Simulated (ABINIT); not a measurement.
# MgI2 (Fm-3m): zone-centre phonons, part 2 of 3

Aim: the zone-centre modes of MgI2 (Fm-3m).

ABINIT 10.8.3; DFT LDA, scalar-relativistic, plane waves, HGH norm-conserving pseudopotentials.

So far. Step 5 (Relaxing the cell and atoms): The volume changes by -0.0 % in this run and stands +18.8 % from the first cell. The relaxed cell has a = 7.356 Å (conventional setting).

The structure was built from a prototype and need not be the compound's stable phase.

### 7. Linear response at Γ

At q = 0 one unit cell holds all displacements. The response is solved for single atoms along the cell's directions, and symmetry skips those that follow from others. The crystal is treated as a metal, which screens a static field, so no field response is asked.

File dfpt_gamma.abi:

```

# common to the responses
getwfk_filepath "gso_WFK"
kptopt 2
nqpt 1
qpt 0.0 0.0 0.0
asr 0
chneut 0

# displacements
rfphon 1
rfatpol 1 3
rfdir 1 1 1
tolvrs 1.0d-10
prtwf 0

# basis, mesh and filling
ecut 30.0
ixc 7
ngkpt 6 6 6
nshiftk 1
shiftk 0.0 0.0 0.0
istwfk *1
occopt 7
tsmear 0.001
nband 14
nstep 100
diemac 9.0
prtebands 0
prtgsr 0

# cell and atoms
acell 9.829769747 9.829769747 9.829769747
rprim 
    0.0 0.7071067812 0.7071067812
    0.7071067812 0.0 0.7071067812
    0.7071067812 0.7071067812 0.0
ntypat 2
znucl 12 53
natom 3
typat 1 2 2
xred 
    0.0 0.0 0.0
    0.25 0.25 0.25
    0.75 0.75 0.75
pp_dirpath "./pseudo"
pseudos "Mg.hgh, I.hgh"
```

Command:

```console
$ OMP_NUM_THREADS=1 mpirun -n 4 abinit dfpt_gamma.abi > dfpt_gamma.log
```

Numbers of over 12 decimals in the logs are rounded to 6 here.

dfpt_gamma.abo, the main output file:

```text
[banners, grids, parts of the stress and lines that vanish by symmetry left out]
- input  file    -> dfpt_gamma.abi
- output file    -> dfpt_gamma.abo
- root for input  files -> dfpt_gammai
- root for output files -> dfpt_gammao

 Symmetries : space group Fm -3 m (#225); Bravais cF (face-center cubic)
================================================================================
 Values of the parameters that define the memory need of the present run (RF).
     intxc =       0      iscf =       7    lmnmax =       6     lnmax =       6
     mgfft =      50  mpssoang =       3    mqgrid =    3001     natom =       3
  nloc_mem =       1    nspden =       1   nspinor =       1    nsppol =       1
      nsym =      48    n1xccc =       0    ntypat =       2    occopt =       7
   xclevel =       1
-    mband =          14        mffmem =           1         mkmem =          28
-   mkqmem =          28        mk1mem =          28           mpw =        5303
      nfft =      125000          nkpt =         112
- my_mband =          14
================================================================================
================================================================================

--------------------------------------------------------------------------------
------------- Echo of variables that govern the present computation ------------
--------------------------------------------------------------------------------
-
- outvars: echo of selected default values
-   iomode0 =  0 , fftalg0 =312 , wfoptalg0 =  0
-
- outvars: echo of global parameters not present in the input file
-  max_nthreads =    1
-
 -outvars: echo values of preprocessed input variables
 [... echo left out ...]
================================================================================

 chkinp: Checking input parameters for consistency.

[...]
== DATASET  1 ==================================================================
-   mpi_nproc: 4, omp_nthreads: 1 (-1 if OMP is not activated)

--- !DatasetInfo
iteration_state: {dtset: 1, }
dimensions: {natom: 3, nkpt: 112, mband: 14, nsppol: 1, nspinor: 1, nspden: 1, mpw: 5303, }
cutoff_energies: {ecut:  30.0, pawecutdg:  -1.0, }
electrons: {nelect:   1.60000000E+01, charge:   0.00000000E+00, occopt:   7.00000000E+00, tsmear:   1.00000000E-03, }
meta: {optdriver: 1, rfphon: 1, }
...

 mkfilename: getwfk from: gso_WFK

 Exchange-correlation functional for the present dataset will be:
  LDA: Perdew-Wang 92 LSD fit to Ceperley-Alder data - ixc=7
 Citation for XC functional:
  J.P.Perdew and Y.Wang, PRB 45, 13244 (1992)

 Real(R)+Recip(G) space primitive vectors, cartesian coordinates (Bohr,Bohr^-1):
 R(1)=  0.0000000  6.9506968  6.9506968  G(1)= -0.0719352  0.0719352  0.0719352
 R(2)=  6.9506968  0.0000000  6.9506968  G(2)=  0.0719352 -0.0719352  0.0719352
 R(3)=  6.9506968  6.9506968  0.0000000  G(3)=  0.0719352  0.0719352 -0.0719352
 Unit cell volume ucvol=  6.7160673E+02 bohr^3
 Angles (23,13,12)=  6.00000000E+01  6.00000000E+01  6.00000000E+01 degrees
 setup1 : take into account q-point for computing boxcut.

 getcut: wavevector=  0.0000  0.0000  0.0000  ngfft=  50  50  50
         ecut(hartree)=     30.000   => boxcut(ratio)=   2.06383

--- Pseudopotential description ------------------------------------------------
- pspini: atom type   1  psp file is ./pseudo/Mg.hgh

- pspini: atom type   2  psp file is ./pseudo/I.hgh

   1.62460434E+03                                ecore*ucvol(ha*bohr**3)
--------------------------------------------------------------------------------

 ==>  initialize data related to q vector <==

 The list of irreducible perturbations for this q vector is:
    1)    idir= 1    ipert=   1
    2)    idir= 1    ipert=   2

[...]
The perturbation idir=   2  ipert=   1 is
 symmetric of a previously calculated perturbation.
 So, its SCF calculation is not needed.

 The perturbation idir=   3  ipert=   1 is
 symmetric of a previously calculated perturbation.
 So, its SCF calculation is not needed.

 The perturbation idir=   2  ipert=   2 is
 symmetric of a previously calculated perturbation.
 So, its SCF calculation is not needed.

 The perturbation idir=   3  ipert=   2 is
 symmetric of a previously calculated perturbation.
 So, its SCF calculation is not needed.

 The perturbation idir=   1  ipert=   3 is
 symmetric of a previously calculated perturbation.
 So, its SCF calculation is not needed.

 The perturbation idir=   2  ipert=   3 is
 symmetric of a previously calculated perturbation.
 So, its SCF calculation is not needed.

 The perturbation idir=   3  ipert=   3 is
 symmetric of a previously calculated perturbation.
 So, its SCF calculation is not needed.

--------------------------------------------------------------------------------
 Perturbation wavevector (in red.coord.)   0.000000  0.000000  0.000000
 Perturbation : displacement of atom   1   along direction   1
 Found     4 symmetries that leave the perturbation invariant.

[...]
dfpt_looppert : total number of electrons, from k and k+q
  fully or partially occupied states are    1.600000E+01 and    1.600000E+01.
 Initialisation of the first-order wave-functions :
  ireadwf=   0

--- !BeginCycle
iteration_state: {dtset: 1, }
solver: {iscf: 7, nstep: 100, nline: 4, wfoptalg: 0, }
tolerances: {tolvrs: 1.00E-10, }
...

     iter   2DEtotal(Ha)        deltaE(Ha) residm    vres2
-ETOT  1   1.359547     -1.003E+01 8.440E-01 7.850E+03
 ETOT  2  0.186403     -1.173E+00 5.306E-02 3.845E+02
 ETOT  3  0.138770     -4.763E-02 2.198E-03 2.340E+01
 ETOT  4  0.135839     -2.931E-03 1.181E-03 7.194E-01
 ETOT  5  0.135765     -7.385E-05 1.430E-04 1.109E-02
[...]
At SCF step    9       vres2   =  6.36E-11 < tolvrs=  1.00E-10 =>converged.
[...]
Mean square residual over all n,k,spin=   25.822E-11; max=  13.845E-08

 Thirteen components of 2nd-order total energy (hartree) are
 1,2,3: 0th-order hamiltonian combined with 1st-order wavefunctions
     kin0=   1.17948337E+01 eigvalue=   8.84437473E-01  local=  -7.81289385E+00
 4,5,6: 1st-order hamiltonian combined with 1st and 0th-order wfs
 loc psp =  -1.33401536E+00  Hartree=   2.05315169E+00     xc=  -1.02231459E+00
 note that "loc psp" includes a xc core correction that could be resolved
 7,8,9: eventually, occupation + non-local contributions
    edocc=   8.09152838E-01     enl0=   4.54641721E+00   enl1=  -2.11715536E+01
 1-9 gives the relaxation energy (to be shifted if some occ is /=2.0)
   erelax=  -1.12527845E+01
 10,11,12 Non-relaxation  contributions : frozen-wavefunctions and Ewald
 fr.local=  -2.23514704E+01 fr.nonlo=   1.68660094E+01  Ewald=   1.68740097E+01
 13,14 Frozen wf xc core corrections (1) and (2)
 frxc 1  =   0.00000000E+00  frxc 2 =   0.00000000E+00
 Resulting in :
 2DEtotal=    0.1357642141E+00 Ha. Also 2DEtotal=    0.369433246751E+01 eV
    (2DErelax=   -1.1252784463E+01 Ha. 2DEnonrelax=    1.1388548677E+01 Ha)
    (  non-var. 2DEtotal :    1.3576420897E-01 Ha)

[...]
Perturbation wavevector (in red.coord.)   0.000000  0.000000  0.000000
 Perturbation : displacement of atom   2   along direction   1
 Found     2 symmetries that leave the perturbation invariant.

--------------------------------------------------------------------------------

--------------------------------------------------------------------------------

 dfpt_looppert : total number of electrons, from k and k+q
  fully or partially occupied states are    1.600000E+01 and    1.600000E+01.
 Initialisation of the first-order wave-functions :
  ireadwf=   0

--- !BeginCycle
iteration_state: {dtset: 1, }
solver: {iscf: 7, nstep: 100, nline: 4, wfoptalg: 0, }
tolerances: {tolvrs: 1.00E-10, }
...

     iter   2DEtotal(Ha)        deltaE(Ha) residm    vres2
-ETOT  1   198.67153043538     -3.585E+02 1.063E+01 1.003E+06
[...]
ETOT 10   1.714915     -2.944E-11 1.663E-06 5.687E-09
 ETOT 11   1.714915     -3.070E-12 4.907E-07 4.849E-11

 At SCF step   11       vres2   =  4.85E-11 < tolvrs=  1.00E-10 =>converged.
[...]
Mean square residual over all n,k,spin=   97.696E-11; max=  49.074E-08

 Thirteen components of 2nd-order total energy (hartree) are
 1,2,3: 0th-order hamiltonian combined with 1st-order wavefunctions
     kin0=   4.24456009E+02 eigvalue=   3.18218565E+01  local=  -5.44647456E+01
 4,5,6: 1st-order hamiltonian combined with 1st and 0th-order wfs
 loc psp =  -8.48494798E+02  Hartree=   1.37658031E+02     xc=  -5.17850049E+01
 note that "loc psp" includes a xc core correction that could be resolved
 7,8,9: eventually, occupation + non-local contributions
    edocc=   3.17045301E+01     enl0=   3.60232417E+01   enl1=  -2.62333038E+02
 1-9 gives the relaxation energy (to be shifted if some occ is /=2.0)
   erelax=  -5.55413918E+02
 10,11,12 Non-relaxation  contributions : frozen-wavefunctions and Ewald
 fr.local=   3.88153655E+02 fr.nonlo=   1.31008657E+02  Ewald=   3.79665217E+01
 13,14 Frozen wf xc core corrections (1) and (2)
 frxc 1  =   0.00000000E+00  frxc 2 =   0.00000000E+00
 Resulting in :
 2DEtotal=    0.1714914680E+01 Ha. Also 2DEtotal=    0.466652057358E+02 eV
    (2DErelax=   -5.5541391832E+02 Ha. 2DEnonrelax=    5.5712883300E+02 Ha)
    (  non-var. 2DEtotal :    1.7149150994E+00 Ha)

[...]
---- first-order wavefunction calculations are completed ----

 ==> Compute Derivative Database <==

 [... matrices left out ...]
  Phonon wavevector (reduced coordinates) :  0.00000  0.00000  0.00000
 Phonon energies in Hartree :
  -5.319918E-06 -5.319918E-06 -5.319917E-06  1.864077E-04  1.864077E-04
   1.864077E-04  3.878290E-04  3.878290E-04  3.878290E-04
 Phonon frequencies in cm-1    :
- -1.167587E+00 -1.167587E+00 -1.167587E+00  4.091177E+01  4.091177E+01
-  4.091177E+01  8.511864E+01  8.511864E+01  8.511864E+01

== END DATASET(S) ==============================================================
================================================================================

 -outvars: echo values of variables after computation
            acell      9.8297697470E+00  9.8297697470E+00  9.8297697470E+00 Bohr
           etotal      1.7149146800E+00
            fcart      0.0000000000E+00  0.0000000000E+00  0.0000000000E+00
           strten      0.0000000000E+00  0.0000000000E+00  0.0000000000E+00
================================================================================
```

Wall time 63 s (4 MPI ranks of Arm Neoverse V2, shared host).

This step gave:

* largest acoustic frequency at the zone centre before the sum rule: -1.17 cm⁻¹
* highest optical zone-centre mode (no LO-TO term): 85.12 cm⁻¹
* lowest optical zone-centre mode: 40.91 cm⁻¹

The acoustic modes at Γ come out as far as 1.2 cm⁻¹ from zero, where they should vanish, a small numerical error.

### 8. Modes with the sum rule

anaddb reads the merged derivatives and imposes the acoustic sum rule.

File anaddb.abi:

```
ddb_filepath "gamma_DDB"
output_file "anaddb.abo"
outdata_prefix "anaddb"
asr 1
chneut 1
enunit 2
eivec 1
nph1l 1
qph1l 0.0 0.0 0.0 1.0
```

File mrgddb.in:

```
gamma_DDB
merged
2
dfpt_gammao_DDB
gso_DDB
```

Command:

```console
$ mrgddb < mrgddb.in > mrgddb.log
$ OMP_NUM_THREADS=1 anaddb anaddb.abi > anaddb.log
```

anaddb.abo, the main output file:

```text
-outvars_anaddb: echo values of input variables ----------------------

 Miscellaneous information :
      enunit         2
       eivec         1
         asr         1
 First list of wavevector (reduced coord.) :
       nph1l         1
       qph1l
                     0.00000000E+00  0.00000000E+00  0.00000000E+00    1.000E+00

================================================================================

 read the DDB information and perform some checks

  ==== Info on the Cryst% object ====
 Real(R)+Recip(G) space primitive vectors, cartesian coordinates (Bohr,Bohr^-1):
 R(1)=  0.0000000  6.9506968  6.9506968  G(1)= -0.0719352  0.0719352  0.0719352
 R(2)=  6.9506968  0.0000000  6.9506968  G(2)=  0.0719352 -0.0719352  0.0719352
 R(3)=  6.9506968  6.9506968  0.0000000  G(3)=  0.0719352  0.0719352 -0.0719352
 Unit cell volume ucvol=  6.7160673E+02 bohr^3
 Angles (23,13,12)=  6.00000000E+01  6.00000000E+01  6.00000000E+01 degrees
 Time-reversal symmetry is present
 Reduced atomic positions [iatom, xred, symbol]:
    1)    0.0000000  0.0000000  0.0000000  Mg
    2)    0.2500000  0.2500000  0.2500000   I
    3)    0.7500000  0.7500000  0.7500000   I

 DDB file with 3 blocks has been read.

================================================================================

 Treat the first list of vectors

  Phonon wavevector (reduced coordinates) :  0.00000  0.00000  0.00000
 Phonon energies in Hartree :
   0.000000E+00  0.000000E+00  0.000000E+00  1.864315E-04  1.864315E-04
   1.864315E-04  3.878682E-04  3.878682E-04  3.878682E-04
 Phonon energies in meV     :
-  0.000000E+00  0.000000E+00  0.000000E+00  5.073059E+00  5.073059E+00
-  5.073059E+00  1.055443E+01  1.055443E+01  1.055443E+01
 Phonon frequencies in cm-1    :
-  0.000000E+00  0.000000E+00  0.000000E+00  4.091698E+01  4.091698E+01
-  4.091698E+01  8.512723E+01  8.512723E+01  8.512723E+01
 Phonon frequencies in Thz     :
-  0.000000E+00  0.000000E+00  0.000000E+00  1.226660E+00  1.226660E+00
-  1.226660E+00  2.552050E+00  2.552050E+00  2.552050E+00
 Phonon energies in Kelvin  :
-  0.000000E+00  0.000000E+00  0.000000E+00  5.887041E+01  5.887041E+01
-  5.887041E+01  1.224791E+02  1.224791E+02  1.224791E+02

 Eigendisplacements
 (will be given, for each mode : in cartesian coordinates
   for each atom the real part of the displacement vector,
   then the imaginary part of the displacement vector - absolute values smaller than 1.0d-7 are set to zero)
  Mode number    1   Energy    0.000000E+00
 Attention : low frequency mode.
   (Could be unstable or acoustic mode)
-  1  0.00000000E+00  0.00000000E+00 -1.40423180E-03
-     0.00000000E+00  0.00000000E+00  0.00000000E+00
-  2  0.00000000E+00  0.00000000E+00 -1.40447900E-03
-     0.00000000E+00  0.00000000E+00  0.00000000E+00
-  3  0.00000000E+00  0.00000000E+00 -1.40447900E-03
-     0.00000000E+00  0.00000000E+00  0.00000000E+00
  Mode number    2   Energy    0.000000E+00
 Attention : low frequency mode.
   (Could be unstable or acoustic mode)
-  1  0.00000000E+00 -1.40423180E-03  0.00000000E+00
-     0.00000000E+00  0.00000000E+00  0.00000000E+00
-  2  0.00000000E+00 -1.40447900E-03  0.00000000E+00
-     0.00000000E+00  0.00000000E+00  0.00000000E+00
-  3  0.00000000E+00 -1.40447900E-03  0.00000000E+00
-     0.00000000E+00  0.00000000E+00  0.00000000E+00
  Mode number    3   Energy    0.000000E+00
 Attention : low frequency mode.
   (Could be unstable or acoustic mode)
-  1  1.40423180E-03  0.00000000E+00  0.00000000E+00
-     0.00000000E+00  0.00000000E+00  0.00000000E+00
-  2  1.40447900E-03  0.00000000E+00  0.00000000E+00
-     0.00000000E+00  0.00000000E+00  0.00000000E+00
-  3  1.40447900E-03  0.00000000E+00  0.00000000E+00
-     0.00000000E+00  0.00000000E+00  0.00000000E+00
  Mode number    4   Energy    1.864315E-04
-  1  0.00000000E+00  0.00000000E+00 -4.53858940E-03
-     0.00000000E+00  0.00000000E+00  0.00000000E+00
-  2  0.00000000E+00  0.00000000E+00  4.34543400E-04
-     0.00000000E+00  0.00000000E+00  0.00000000E+00
-  3  0.00000000E+00  0.00000000E+00  4.34543400E-04
-     0.00000000E+00  0.00000000E+00  0.00000000E+00
  Mode number    5   Energy    1.864315E-04
-  1  0.00000000E+00 -4.53858940E-03  0.00000000E+00
-     0.00000000E+00  0.00000000E+00  0.00000000E+00
-  2  0.00000000E+00  4.34543400E-04  0.00000000E+00
-     0.00000000E+00  0.00000000E+00  0.00000000E+00
-  3  0.00000000E+00  4.34543400E-04  0.00000000E+00
-     0.00000000E+00  0.00000000E+00  0.00000000E+00
  Mode number    6   Energy    1.864315E-04
-  1  4.53858940E-03  0.00000000E+00  0.00000000E+00
-     0.00000000E+00  0.00000000E+00  0.00000000E+00
-  2 -4.34543400E-04  0.00000000E+00  0.00000000E+00
-     0.00000000E+00  0.00000000E+00  0.00000000E+00
-  3 -4.34543400E-04  0.00000000E+00  0.00000000E+00
-     0.00000000E+00  0.00000000E+00  0.00000000E+00
  Mode number    7   Energy    3.878682E-04
-  1  0.00000000E+00  0.00000000E+00  0.00000000E+00
-     0.00000000E+00  0.00000000E+00  0.00000000E+00
-  2  0.00000000E+00  0.00000000E+00 -1.47016639E-03
-     0.00000000E+00  0.00000000E+00  0.00000000E+00
-  3  0.00000000E+00  0.00000000E+00  1.47016639E-03
-     0.00000000E+00  0.00000000E+00  0.00000000E+00
  Mode number    8   Energy    3.878682E-04
-  1  0.00000000E+00  0.00000000E+00  0.00000000E+00
-     0.00000000E+00  0.00000000E+00  0.00000000E+00
-  2  0.00000000E+00 -1.47016639E-03  0.00000000E+00
-     0.00000000E+00  0.00000000E+00  0.00000000E+00
-  3  0.00000000E+00  1.47016639E-03  0.00000000E+00
-     0.00000000E+00  0.00000000E+00  0.00000000E+00
  Mode number    9   Energy    3.878682E-04
-  1  0.00000000E+00  0.00000000E+00  0.00000000E+00
-     0.00000000E+00  0.00000000E+00  0.00000000E+00
-  2  1.47016639E-03  0.00000000E+00  0.00000000E+00
-     0.00000000E+00  0.00000000E+00  0.00000000E+00
-  3 -1.47016639E-03  0.00000000E+00  0.00000000E+00
-     0.00000000E+00  0.00000000E+00  0.00000000E+00

 Analysis of degeneracies and characters (maximum tolerance=1.00E-06 a.u.)
 For each vibration mode, or group of modes if degenerate,
 the characters are given for each symmetry operation (see the list in the log file).
 Symmetry characters of vibration mode #   1
       degenerate with vibration modes #   2 to    3
  3.0 -3.0 -1.0  1.0 -1.0  1.0 -1.0  1.0  1.0 -1.0 -1.0  1.0  1.0 -1.0 -1.0  1.0
 -0.0  0.0  0.0 -0.0 -0.0  0.0 -0.0  0.0  1.0 -1.0 -1.0  1.0 -1.0  1.0  1.0 -1.0
  0.0 -0.0 -0.0  0.0 -0.0  0.0  0.0 -0.0  1.0 -1.0  1.0 -1.0 -1.0  1.0 -1.0  1.0
 Symmetry characters of vibration mode #   4
       degenerate with vibration modes #   5 to    6
  3.0 -3.0 -1.0  1.0 -1.0  1.0 -1.0  1.0  1.0 -1.0 -1.0  1.0  1.0 -1.0 -1.0  1.0
  0.0 -0.0 -0.0  0.0  0.0 -0.0 -0.0  0.0  1.0 -1.0 -1.0  1.0 -1.0  1.0  1.0 -1.0
  0.0 -0.0 -0.0  0.0  0.0 -0.0  0.0 -0.0  1.0 -1.0  1.0 -1.0 -1.0  1.0 -1.0  1.0
 Symmetry characters of vibration mode #   7
       degenerate with vibration modes #   8 to    9
  3.0  3.0 -1.0 -1.0 -1.0 -1.0 -1.0 -1.0  1.0  1.0 -1.0 -1.0  1.0  1.0 -1.0 -1.0
 -0.0 -0.0  0.0  0.0 -0.0 -0.0  0.0  0.0  1.0  1.0 -1.0 -1.0 -1.0 -1.0  1.0  1.0
 -0.0 -0.0 -0.0 -0.0  0.0  0.0  0.0  0.0  1.0  1.0  1.0  1.0 -1.0 -1.0 -1.0 -1.0
-
```

The job ended after 0.52 s (1 thread).

Numbers from this step:

| Quantity | Value |
| --- | --- |
| highest optical zone-centre mode (no LO-TO term) | 85.13 cm⁻¹ |
| lowest optical zone-centre mode | 40.92 cm⁻¹ |

No LO-TO term; unit eigenvectors of the mass-weighted matrix, from anaddb's displacements. The modes at Γ (shares of kinetic energy by element, %):

```
mode  frequency (cm⁻¹)  symmetry  Mg %  I %
   1               0.0  acoustic     9   91
   2               0.0  acoustic     9   91
   3               0.0  acoustic     9   91
   4              40.9       T1u    91    9
   5              40.9       T1u    91    9
   6              40.9       T1u    91    9
   7              85.1       T2g     0  100
   8              85.1       T2g     0  100
   9              85.1       T2g     0  100
```

Displacements in mode 4 (40.9 cm⁻¹), the largest set to 1:
```
Mg1  0.00  0.00 -1.00
I2   0.00  0.00  0.10
I3   0.00  0.00  0.10
```

Displacements in mode 7 (85.1 cm⁻¹), the largest set to 1:
```
Mg1  0.00  0.00  0.00
I2   0.00  0.00 -1.00
I3   0.00  0.00  1.00
```

The rule moves no optical mode by more than 0.1 cm⁻¹.

(Part 2 of 3 ends here.)

[Host names and launcher messages were left out of these logs when they were recorded.]

[Logs are printed without paths, hosts, clocks, repeated set-up lines and the standing remarks that a program may print on its own settings, such as how far it seeks lower states.]

[Hosts, paths, dates, database ids (printed as entryN), source tags and the programs' standing remarks are cut or masked in the printed files.]
